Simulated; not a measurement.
# MgS/SrO: band offsets and transmission through a thin layer

Wanted: offsets, T(E) and decay with thickness for MgS/SrO. The lead is MgS rock salt(001) and the layer set into it SrO rock salt(001), on a common net of side 3.688 Å (-0.3 % and +0.3 % against typed lattice constants near PBE's). Layer spacings come from each crystal relaxed along the normal on that net, and the joins take the mean spacing. The first steps treat the bulk crystals alone. r2SCAN has lattice constants of its own, so the true strain differs.

Program: an electronic-structure code. Level of theory: r2SCAN DFT, plane waves, PAW files, in the first sound run; inputs show where later runs differ. Results are calculated unless marked as measured.

### 1. The starting structure

Symmetry: I4/mmm, No. 139, tetragonal system. Conventional cell: a = 3.688 Å, b = 3.688 Å, c = 5.189 Å, α = 90.00°, β = 90.00°, γ = 90.00°. Nearest to O lie 6 Sr at 2.59 to 2.61 Å. Sr has 6 O at 2.59 to 2.61 Å nearest. Farther neighbours and most contacts between anions are not listed.

### 2. Relaxing along the normal, strain 0.003, crystal SrO rock salt(001)

The crystal is held to the common net and relaxed along the normal.

File input.yaml:

```yaml
crystal:
  lattice:
    - [3.688, 0.0, 0.0]
    - [0.0, 3.688, 0.0]
    - [0.0, 0.0, 5.1890662674]
  atoms:
    - { symbol: O, position: [0.0, 0.0, 0.0] }
    - { symbol: Sr, position: [0.5, 0.5, 0.0] }
    - { symbol: O, position: [0.5, 0.5, 0.5] }
    - { symbol: Sr, position: [0.0, 0.0, 0.5] }
kpoints:
  mp_grid: { grid: [6, 6, 6] }
scf:
  occupations: { method: fixed }
  max_iter: 120
hamiltonian:
  xc: r2scan
output: {}
relax:
  f_tol: 0.01
  max_steps: 40
  cell: { fix: [a, b, angles] }
```

Launch:

```
$ dft run input.yaml --threads 4 --pin off --max-ram 10240MiB --backend cpu --events-out ev --progress --plain --runs-dir out
```

Numbers of over 12 decimals in the logs are rounded to 6 here.

Log:

```text
Engine: dft, aarch64-unknown-linux-gnu
Pseudopotentials: kind: paw
Pseudopotential: O, paw, valence charge 6, recommended cutoff 500 eV (meta_gga), O.paw
Pseudopotential: Sr, paw, valence charge 10, recommended cutoff 500 eV (meta_gga), Sr.paw
Functional definition: r2SCAN
  parameter k0 = 0.174
  parameter k1 = 0.065
  parameter a1 = 4.9479
  exchange = r2scan_x(k0 = k0, k1 = k1, a1 = a1)
  correlation = r2scan_c
Crystal: 4 atoms, lattice volume = 70.578 Å³
Basis set: ecut = 500 eV, 1811 PW (Γ), exchange–correlation on 108×108×160 points (64 copies of the dense FFT grid, shifted against one another)
Bands: 20, of which v1, the nominal top of the filled ones, is band 16 counted from 1 (15 counted from 0)
Symmetry: 32 space group operations
Space group: I4/mmm (ITA 139), of the structure as read, at distance tolerance 4.1e-5 Å
k-points: 40 of 216
Non-local potential: O, projectors of the file, l = 0: 2, l = 1: 2, l = 2: 1
Non-local potential: Sr, projectors of the file, l = 0: 3, l = 1: 2, l = 2: 2
PAW form: soft (Blöchl's): semilocal exchange-correlation on the pseudo side does not see the compensation charge
PAW frozen core: O, regenerated for the run's functional (the file was generated under x = pbe(κ = 0.804, μ = 0.219515), c = pbe(β = 0.066725))
PAW frozen core: Sr, regenerated for the run's functional (the file was generated under x = pbe(κ = 0.804, μ = 0.219515), c = pbe(β = 0.066725))
PAW one-centre angular grid: O, 302 points (default); XC on 160 Gauss nodes
PAW one-centre angular grid: Sr, 302 points (default); XC on 160 Gauss nodes
Initial density: superposition of atomic densities (neutral atoms: chi_scale 0, normalization atom), corrected by the library's trained network
Initial wavefunctions: pseudopotential atomic-orbital guess
Functional: x = r2scan, c = r2scan; τ floored in thin density (d = 2e-4 eV/Å³)
SCF iter   1: F=—  HF=-8253.944599 eV  |F-HF|=—  |Δ(HF+E_count)|=         —  Δρ=8.26e-3  dr2=6.67e-2  dr2_τ=1.05e-1  ethr=1.77e-3  ⟨swp⟩=5.5  Hψ=3942  notcnv=0  defer=60
preconditioner: auto → none  [insulator: Δε(μ)=4.030 eV  Ē_g=15.693 eV  n_scr=14 (ndim 8)  ℏωp=23.4 eV  f_vac=0.000  ε∞_Penn≈3.2]
SCF iter   2: F=—  HF=-8254.102511 eV  |F-HF|=—  |Δ(HF+E_count)|=   1.58e-1  Δρ=8.81e-3  dr2=3.24e-2  dr2_τ=7.53e-3  ethr=2.08e-4  ⟨swp⟩=2.5  Hψ=1812  notcnv=0  defer=76
SCF iter   3: F=—  HF=-8254.095801 eV  |F-HF|=—  |Δ(HF+E_count)|=   6.71e-3  Δρ=2.37e-3  dr2=2.00e-3  dr2_τ=2.21e-4  ethr=1.01e-4  ⟨swp⟩=2.3  Hψ=1182  notcnv=0  defer=76
SCF iter   4: F=—  HF=-8254.095700 eV  |F-HF|=—  |Δ(HF+E_count)|=   1.01e-4  Δρ=4.64e-4  dr2=1.07e-4  dr2_τ=1.79e-5  ethr=6.25e-6  ⟨swp⟩=2.2  Hψ=1204  notcnv=0  defer=78
SCF iter   5: F=—  HF=-8254.095702 eV  |F-HF|=—  |Δ(HF+E_count)|=   2.23e-6  Δρ=8.66e-5  dr2=4.08e-6  dr2_τ=4.12e-7  ethr=3.34e-7  ⟨swp⟩=2.1  Hψ=1139  notcnv=0  defer=74
SCF iter   6: F=—  HF=-8254.095699 eV  |F-HF|=—  |Δ(HF+E_count)|=   2.97e-6  Δρ=2.96e-5  dr2=6.28e-7  dr2_τ=6.86e-8  ethr=1.28e-8  ⟨swp⟩=2.0  Hψ=1373  notcnv=0  defer=18
SCF iter   7: F=-8254.095699 eV  HF=-8254.095699 eV  |F-HF|=5.60e-8  |Δ(HF+E_count)|=   4.62e-8  Δρ=9.61e-6  dr2=7.02e-8  dr2_τ=1.94e-9  ethr=3.13e-10  ⟨swp⟩=5.0  Hψ=3045  notcnv=0
SCF 1 converged in 7 iterations: F = -8254.095699 eV  dr2 = 7.02e-8
  greatest PAW one-centre occupation: 0.988 electrons in one spin orbital (limit 2), on the Sr atom at site 3 (counted from 0), in its partial waves of l = 0
relax step   1: F+E_penalty+E_count = -8254.09569889 eV  Δ(F+E_penalty+E_count) = +0.000e0 eV  max|allowed force component| = 3.545e-29 eV/Å  Δτ_max = 0.0000 Å  P = -2.388 GPa  Ω = 70.578 Å³  fix = [a, b, alpha, beta, gamma]  reactions: a -2.584, b -2.584 GPa  (7 SCF iters, dr2 threshold 1.00e-7 eV, accepted)
Crystal: 4 atoms, lattice volume = 69.400 Å³
Basis set: ecut = 500 eV, 1771 PW (Γ), exchange–correlation on 108×108×160 points (64 copies of the dense FFT grid, shifted against one another)
Initial density: handed on by an earlier stage of this run
Initial wavefunctions: those handed on with the density
iter 1 solved again at ethr=3.82e-6 eV; its pass at ethr=3.10e-3 eV (dr2=1.22e-3 eV) is discarded
SCF iter   1: F=—  HF=-8254.089240 eV  |F-HF|=—  |Δ(HF+E_count)|=         —  Δρ=1.59e-3  dr2=1.33e-3  dr2_τ=8.82e-3  ethr=3.82e-6  ⟨swp⟩=3.5  Hψ=5131  notcnv=0  defer=39
automatic band count: iteration 1 solves 19 bands in place of 20: the levels show a gap, and the empty bands left out lie too high to hold charge; the band table lists the bands solved (type scf.n_extra_bands for more)
preconditioner: auto → none  [insulator: Δε(μ)=3.721 eV  Ē_g=15.309 eV  n_scr=14 (ndim 8)  ℏωp=23.6 eV  f_vac=0.000  ε∞_Penn≈3.4]
SCF iter   2: F=—  HF=-8254.099810 eV  |F-HF|=—  |Δ(HF+E_count)|=   1.06e-2  Δρ=8.66e-4  dr2=3.22e-4  dr2_τ=2.67e-5  ethr=3.82e-6  ⟨swp⟩=2.8  Hψ=1531  notcnv=0  defer=39
SCF iter   3: F=—  HF=-8254.099812 eV  |F-HF|=—  |Δ(HF+E_count)|=   1.23e-6  Δρ=6.47e-4  dr2=2.59e-4  dr2_τ=3.31e-5  ethr=1.01e-6  ⟨swp⟩=2.1  Hψ=1403  notcnv=0  defer=37
SCF iter   4: F=—  HF=-8254.099759 eV  |F-HF|=—  |Δ(HF+E_count)|=   5.27e-5  Δρ=6.99e-5  dr2=1.51e-6  dr2_τ=3.73e-7  ethr=8.10e-7  ⟨swp⟩=2.0  Hψ=1043  notcnv=0  defer=37
SCF iter   5: F=-8254.099760 eV  HF=-8254.099760 eV  |F-HF|=1.12e-7  |Δ(HF+E_count)|=   9.57e-7  Δρ=2.55e-5  dr2=1.49e-7  dr2_τ=4.92e-8  ethr=1.25e-9  ⟨swp⟩=5.0  Hψ=3381  notcnv=0
SCF 2 converged in 5 iterations: F = -8254.099760 eV  dr2 = 1.49e-7
relax step   2: F+E_penalty+E_count = -8254.09975984 eV  Δ(F+E_penalty+E_count) = -4.061e-3 eV  max|allowed force component| = 6.903e-30 eV/Å  Δτ_max = 0.0000 Å  P = -0.847 GPa  Ω = 69.400 Å³  energy of the carried Pulay correction = +2.889e-4 eV  fix = [a, b, alpha, beta, gamma]  reactions: a -1.811, b -1.811 GPa  (5 SCF iters, dr2 threshold 4.00e-7 eV, accepted)
Crystal: 4 atoms, lattice volume = 69.814 Å³
iter 1 solved again at ethr=6.72e-7 eV; its pass at ethr=3.10e-3 eV (dr2=2.15e-4 eV) is discarded
SCF iter   1: F=—  HF=-8254.099443 eV  |F-HF|=—  |Δ(HF+E_count)|=         —  Δρ=5.70e-4  dr2=1.74e-4  dr2_τ=1.12e-3  ethr=6.72e-7  ⟨swp⟩=3.1  Hψ=4471  notcnv=0  defer=39
automatic band count: iteration 1 solves 19 bands in place of 20: the levels show a gap, and the empty bands left out lie too high to hold charge; the band table lists the bands solved (type scf.n_extra_bands for more)
preconditioner: auto → none  [insulator: Δε(μ)=3.718 eV  Ē_g=15.267 eV  n_scr=14 (ndim 8)  ℏωp=23.5 eV  f_vac=0.000  ε∞_Penn≈3.4]
SCF iter   2: F=—  HF=-8254.100942 eV  |F-HF|=—  |Δ(HF+E_count)|=   1.50e-3  Δρ=2.98e-4  dr2=3.80e-5  dr2_τ=2.91e-6  ethr=5.44e-7  ⟨swp⟩=2.0  Hψ=1481  notcnv=0  defer=39
SCF iter   3: F=—  HF=-8254.100942 eV  |F-HF|=—  |Δ(HF+E_count)|=   9.44e-7  Δρ=2.34e-4  dr2=3.44e-5  dr2_τ=4.52e-6  ethr=1.19e-7  ⟨swp⟩=2.0  Hψ=1328  notcnv=0  defer=39
SCF iter   4: F=-8254.100935 eV  HF=-8254.100935 eV  |F-HF|=1.66e-8  |Δ(HF+E_count)|=   7.23e-6  Δρ=2.81e-5  dr2=2.56e-7  dr2_τ=6.18e-8  ethr=1.25e-9  ⟨swp⟩=4.0  Hψ=3773  notcnv=0
SCF 3 converged in 4 iterations: F = -8254.100935 eV  dr2 = 2.56e-7
relax step   3: F+E_penalty+E_count = -8254.10093525 eV  Δ(F+E_penalty+E_count) = -1.175e-3 eV  max|allowed force component| = 1.535e-30 eV/Å  Δτ_max = 0.0000 Å  P = -1.419 GPa  Ω = 69.814 Å³  energy of the carried Pulay correction = +1.868e-4 eV  fix = [a, b, alpha, beta, gamma]  reactions: a -2.089, b -2.089 GPa  (4 SCF iters, dr2 threshold 4.00e-7 eV, accepted)
[...]
relax step   4: F+E_penalty+E_count = -8254.10094899 eV  Δ(F+E_penalty+E_count) = -1.374e-5 eV  max|allowed force component| = 4.578e-29 eV/Å  Δτ_max = 0.0000 Å  P = -1.381 GPa  Ω = 69.786 Å³  energy of the carried Pulay correction = +1.936e-4 eV  fix = [a, b, alpha, beta, gamma]  reactions: a -2.071, b -2.071 GPa  (4 SCF iters, dr2 threshold 1.50e-8 eV, accepted)
Initial wavefunctions: pseudopotential atomic-orbital guess (no wavefunctions were taken with the density)
iter 1 solved again at ethr=7.62e-7 eV; its pass at ethr=3.10e-3 eV (dr2=2.44e-4 eV) is discarded
SCF iter   1: F=—  HF=-8254.100744 eV  |F-HF|=—  |Δ(HF+E_count)|=         —  Δρ=2.99e-5  dr2=6.09e-8  dr2_τ=3.29e-7  ethr=7.62e-7  ⟨swp⟩=3.1  Hψ=6336  notcnv=0  defer=78
eigensolver tolerance schedule: the retry pair's looser diagonalisation over-reported the residual by 4002.76 of it (diagonalisation noise at 62.58 of the residual, at the tolerance the schedule requests for it); recorded, not acted on — ethr = c·dr2/N_el stays at c = 1.0e-1
preconditioner: auto → none  [insulator: Δε(μ)=3.726 eV  Ē_g=15.600 eV  n_scr=14 (ndim 8)  ℏωp=23.5 eV  f_vac=0.000  ε∞_Penn≈3.3]
SCF iter   2: F=—  HF=-8254.100745 eV  |F-HF|=—  |Δ(HF+E_count)|=   1.50e-6  Δρ=1.54e-5  dr2=1.70e-8  dr2_τ=2.36e-8  ethr=1.90e-10  ⟨swp⟩=3.1  Hψ=1865  notcnv=0  defer=73
SCF iter   3: F=—  HF=-8254.100745 eV  |F-HF|=—  |Δ(HF+E_count)|=   5.29e-8  Δρ=4.74e-6  dr2=1.36e-8  dr2_τ=3.11e-9  ethr=5.31e-11  ⟨swp⟩=2.1  Hψ=1412  notcnv=0  defer=73
SCF iter   4: F=—  HF=-8254.100745 eV  |F-HF|=—  |Δ(HF+E_count)|=   2.42e-9  Δρ=1.30e-6  dr2=6.38e-10  dr2_τ=5.16e-10  ethr=4.26e-11  ⟨swp⟩=2.0  Hψ=1055  notcnv=0  defer=73
SCF iter   5: F=—  HF=-8254.100745 eV  |F-HF|=—  |Δ(HF+E_count)|=  8.00e-11  Δρ=5.02e-7  dr2=8.58e-11  dr2_τ=4.43e-11  ethr=1.99e-12  ⟨swp⟩=2.1  Hψ=1072  notcnv=0  defer=73
SCF iter   6: F=-8254.100745 eV  HF=-8254.100745 eV  |F-HF|=1.82e-12  |Δ(HF+E_count)|=  9.09e-12  Δρ=6.41e-8  dr2=1.11e-12  dr2_τ=5.18e-13  ethr=1.00e-12  ⟨swp⟩=4.9  Hψ=3032  notcnv=0
SCF 5 converged in 6 iterations: F = -8254.100745 eV  dr2 = 1.11e-12
relax step   5: F+E_penalty+E_count = -8254.10074543 eV  Δ(F+E_penalty+E_count) = +2.036e-4 eV  max|allowed force component| = 4.399e-29 eV/Å  Δτ_max = 0.0000 Å  P = -1.379 GPa  Ω = 69.786 Å³  fix = [a, b, alpha, beta, gamma]  reactions: a -2.069, b -2.069 GPa  stress off target by 9.83e-4 GPa on what of the cell is left free  SCF on the basis re-selected at this cell (its energy is not comparable with the rows above)  (6 SCF iters)
basis re-selected at this cell: Δ(F+E_penalty+E_count) = +2.036e-4 eV, ΔP = +0.002 GPa vs the last step (what re-selecting the basis moved, of the pressure what is left beyond the Pulay correction that the steps carried, after the strain that the cell walked since its last selection, with what the two solves' SCF thresholds leave and, on support functions, any second-order correction that the steps lacked; it is no m [...]
SCF converged after 6 iterations
Free energy (F): -8254.100745 eV
Harris-Foulkes:  -8254.100745 eV  (|F-HF|=1.82e-12)
Internal energy: -8254.100745 eV  (E = F + TS)
E sigma→0 (E₀):  -8254.100745 eV
Fermi energy:    7.362030 eV
--- Per-component energies (eV) ---
  E_band       = -149.286303
  E_kinetic    = 847.300099
  E_local      = -1754.615081  (includes V_loc(G=0)·N_el)
  E_nonlocal   = 497.604148
  E_hartree    = 478.020932
  E_xc         = -477.965812
  E_vxc        = -572.790254  (∫ρ·V_xc dr)
  E_paw        = -5750.303298  (= ΣΔE_a)
  E_vpaw       = -155.810437  (= ΣTr[D̂ρ^β])
  E_aug_tail   = 0.002041  (compensation charges beyond the density's cutoff)
  E_vtau       = 32.981338  (kinetic-family band-sum trace: ∫τ·v_τ [+ j·A + Jᵃ·Aᵃ] dr)
  E_ewald      = -2093.787819
  E_core_change = -0.355955  (= ΣΔE_core)
  E_smearing   = -0.000000  (= −TS)
  E_closure    = -0.000000  (closes the sum)
  Σ components = -8254.100745   (vs F -8254.100745, Δ=0.00e0)
--- Forces (eV/Å), atoms counted from 1 ---
  atom   1  O      0.00000000     0.00000000     0.00000000
  atom   2  Sr     0.00000000     0.00000000     0.00000000
  atom   3  O      0.00000000     0.00000000     0.00000000
  atom   4  Sr     0.00000000     0.00000000     0.00000000
  max |Σ_I F_I| component: 1.81e-28 eV/Å
--- Stress (GPa, compression-positive) ---
       -2.069050       0.000000      -0.000000
        0.000000      -2.069050       0.000000
       -0.000000       0.000000       0.000983
  P = ⅓ Tr σ = -1.3790 GPa (-13.790 kbar)
--- Relaxed structure (4 steps of the walk, 4 accepted, 1 SCFs on fresh bases) ---
  F+E_penalty+E_count = -8254.10074543 eV   max|allowed force component| = 4.399e-29 eV/Å   (the final SCF, on the basis selected at the relaxed cell)
  cell:  # Å, volume = 69.7860 Å³
    - [3.688, 0, 0.0]
    - [0, 3.688, 0.0]
    - [0.0, 0.0, 5.130816]
  atoms:
    - { symbol: O, position: [0, 0, 0.0] }
    - { symbol: Sr, position: [0.5, 0.5, 0.0] }
    - { symbol: O, position: [0.5, 0.5, 0.500000] }
    - { symbol: Sr, position: [0, 0, 0.500000] }
```

Run time: 7.3 s. Hardware: 4 threads of Arm Neoverse V2, shared host; peak memory 0.5 GiB.

Relaxation path:

```
step  energy less that of the first step (eV)  largest force component (eV/Å)  pressure (GPa)  volume (Å³)
   1                                   0.0000                          0.0000           -2.39        70.58
   2                                  -0.0041                          0.0000           -0.85        69.40
   3                                  -0.0052                          0.0000           -1.42        69.81
   4                                  -0.0053                          0.0000           -1.38        69.79
  5*                                  -0.0050                          0.0000           -1.38        69.79
```

Relaxation steps marked * repeat the geometry before them on a plane-wave basis chosen anew for their cell, so energy and pressure can jump there.

Forces are held to the 32 operations that the run works with; a distortion that breaks them can't arise in this run.

```
conventional cell, symmetrised  before  after  change
                         a (Å)   3.688  3.688  +0.0 %
                         b (Å)   3.688  3.688  +0.0 %
                         c (Å)   5.189  5.131  -1.1 %
              volume (Å³/atom)   17.64  17.45  -1.1 %
```

The relaxed structure:

```xyz
4
Lattice="3.6880 0.0000 0.0000 0.0000 3.6880 0.0000 0.0000 0.0000 5.1308" Properties=species:S:1:pos:R:3 pbc="T T T"
O     0.0000    0.0000    0.0000
Sr    1.8440    1.8440    0.0000
O     1.8440    1.8440    2.5654
Sr    0.0000    0.0000    2.5654
```

Numbers from this step:

```
free energy  : -8254.1007 eV
Fermi energy : 7.362 eV
pressure     : -1.379 GPa
```

### 3. The bulk crystal and its band edges, strain 0.003, crystal SrO rock salt(001)

The band edges of this cell are searched, off the mesh as well.

File input.yaml:

```yaml
crystal:
  lattice:
    - [3.688, 0.0, 0.0]
    - [0.0, 3.688, 0.0]
    - [0.0, 0.0, 5.1308158294]
  atoms:
    - { symbol: O, position: [0.0, 0.0, 0.0] }
    - { symbol: Sr, position: [0.5, 0.5, 0.0] }
    - { symbol: O, position: [0.5, 0.5, 0.5] }
    - { symbol: Sr, position: [0.0, 0.0, 0.5] }
kpoints:
  mp_grid: { grid: [8, 8, 6] }
  band_path: { path: [VBM, CBM], npoints: 24 }
scf:
  occupations: { method: fixed }
  max_iter: 120
hamiltonian:
  xc: r2scan
output:
  eigenvalues: true
checkpoint:
  write: SrO.run
  compress: false
  write_wavefunctions: false
```

Log:

```text
[...]
Crystal: 4 atoms, lattice volume = 69.786 Å³
Basis set: ecut = 500 eV, 1771 PW (Γ), exchange–correlation on 108×108×160 points (64 copies of the dense FFT grid, shifted against one another)
Bands: 20, of which v1, the nominal top of the filled ones, is band 16 counted from 1 (15 counted from 0)
Symmetry: 32 space group operations
[...]
k-points: 60 of 384
[...]
SCF iter   1: F=—  HF=-8253.946652 eV  |F-HF|=—  |Δ(HF+E_count)|=         —  Δρ=8.32e-3  dr2=6.63e-2  dr2_τ=1.08e-1  ethr=1.77e-3  ⟨swp⟩=5.7  Hψ=5928  notcnv=0  defer=85
[...]
SCF iter   7: F=-8254.100789 eV  HF=-8254.100789 eV  |F-HF|=6.64e-8  |Δ(HF+E_count)|=   4.19e-8  Δρ=1.06e-5  dr2=8.45e-8  dr2_τ=2.35e-9  ethr=3.13e-10  ⟨swp⟩=5.1  Hψ=5584  notcnv=0
SCF 1 converged in 7 iterations: F = -8254.100789 eV  dr2 = 8.45e-8
[...]
NSCF: frozen V_eff on 40 k-points
[...]
SCF converged after 7 iterations
Free energy (F): -8254.100789 eV
[...]
Internal energy: -8254.100789 eV  (E = F + TS)
E sigma→0 (E₀):  -8254.100789 eV
Fermi energy:    7.361772 eV
[...]
--- Band table (eV; the first three rows and the last of 60) ---
  k-point 0: bands = [... 12 lower, 7.2136, 7.3083, 7.3083, 7.3618, 11.0883, 11.7912, 14.0647, 14.0647]
  k-point 1: bands = [... 12 lower, 7.1969, 7.1969, 7.2722, 7.2722, 11.2219, 12.1561, 13.8161, 14.3701]
  k-point 2: bands = [... 12 lower, 7.1656, 7.1656, 7.2016, 7.2016, 11.6158, 12.8956, 13.0362, 14.6166]
  k-point 59: bands = [... 12 lower, 6.8580, 6.8580, 6.8580, 6.8580, 13.9211, 13.9211, 13.9211, 13.9211]
```

The job ended after 5.4 s (4 threads; peak memory 0.47 GiB; 20 s of CPU time).

This step gave:

* free energy: -8254.1008 eV
* gap on the k-mesh: 3.727 eV
* gap on path: 3.727 eV, by band count; negative where bands overlap
* edge places on path: 0, 0 1/A along the path

Levels at VBM (eV): -0.41, -0.15, -0.15, -0.05, -0.05, 0.00, 3.73, 4.43, 6.70, 6.70.

The searched edges give 3.73 eV, as on the mesh.

(Part 1 of 5 ends here.)

[Logs are printed without paths, hosts, clocks, repeated set-up lines and the standing remarks that a program may print on its own settings, such as how far it seeks lower states.]

[Hosts, paths, dates, database ids (printed as entryN), source tags and the programs' standing remarks are cut or masked in the printed files.]
